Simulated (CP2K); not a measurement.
The C K edge of acetone was computed by TDDFT (CP2K XAS_TDP, aug-cc-pVDZ, TDA) at these levels: PBEh(45%), PBEh(45%) + GW2X and PBEh(60%). The first three lines of C1 (bonded to C and 3 H) with a strength over 0.0015, energy in eV and strength:

```csv
run,first,second,third
1,283.80 (0.007),284.79 (0.022),284.85 (0.018)
2,290.26 (0.006),291.25 (0.021),291.31 (0.018)
3,287.91 (0.003),288.51 (0.012),289.41 (0.036)
```

Question: Which run is which?

Run 1: PBEh(45%) (45 % exact exchange). Run 2: PBEh(45%) + GW2X (45 % exact exchange). Run 3: PBEh(60%) (60 % exact exchange). Self-interaction lifts the core level, so the uncorrected lines rise with the share of exact exchange. The GW2X run keeps the spacings of its parent: 0.99 eV between the first two lines in run 2, 0.99 eV in run 1. Its shift is +6.46 eV, since the Kohn–Sham level at this share of exchange lies that far above the quasiparticle level.

Measured cost of the runs behind these results (CP2K, core-level spectrum, C3H6O, 10 atoms, basis aug-cc-pVDZ), all on 4 threads of Arm Neoverse V1, shared host:

| level | runs | wall time |
| --- | --- | --- |
| PBEh(45%), all-electron | 2 | 15 to 47 s each |
| PBEh(60%), all-electron | 1 | 45 s |

[Banner, clock and machine lines of the logs are left out without a mark of their own.]

[Logs are printed without paths, hosts, clocks, repeated set-up lines and the standing remarks that a program may print on its own settings, such as how far it seeks lower states.]

[Hosts, paths, dates, database ids (printed as entryN), source tags and the programs' standing remarks are cut or masked in the printed files.]
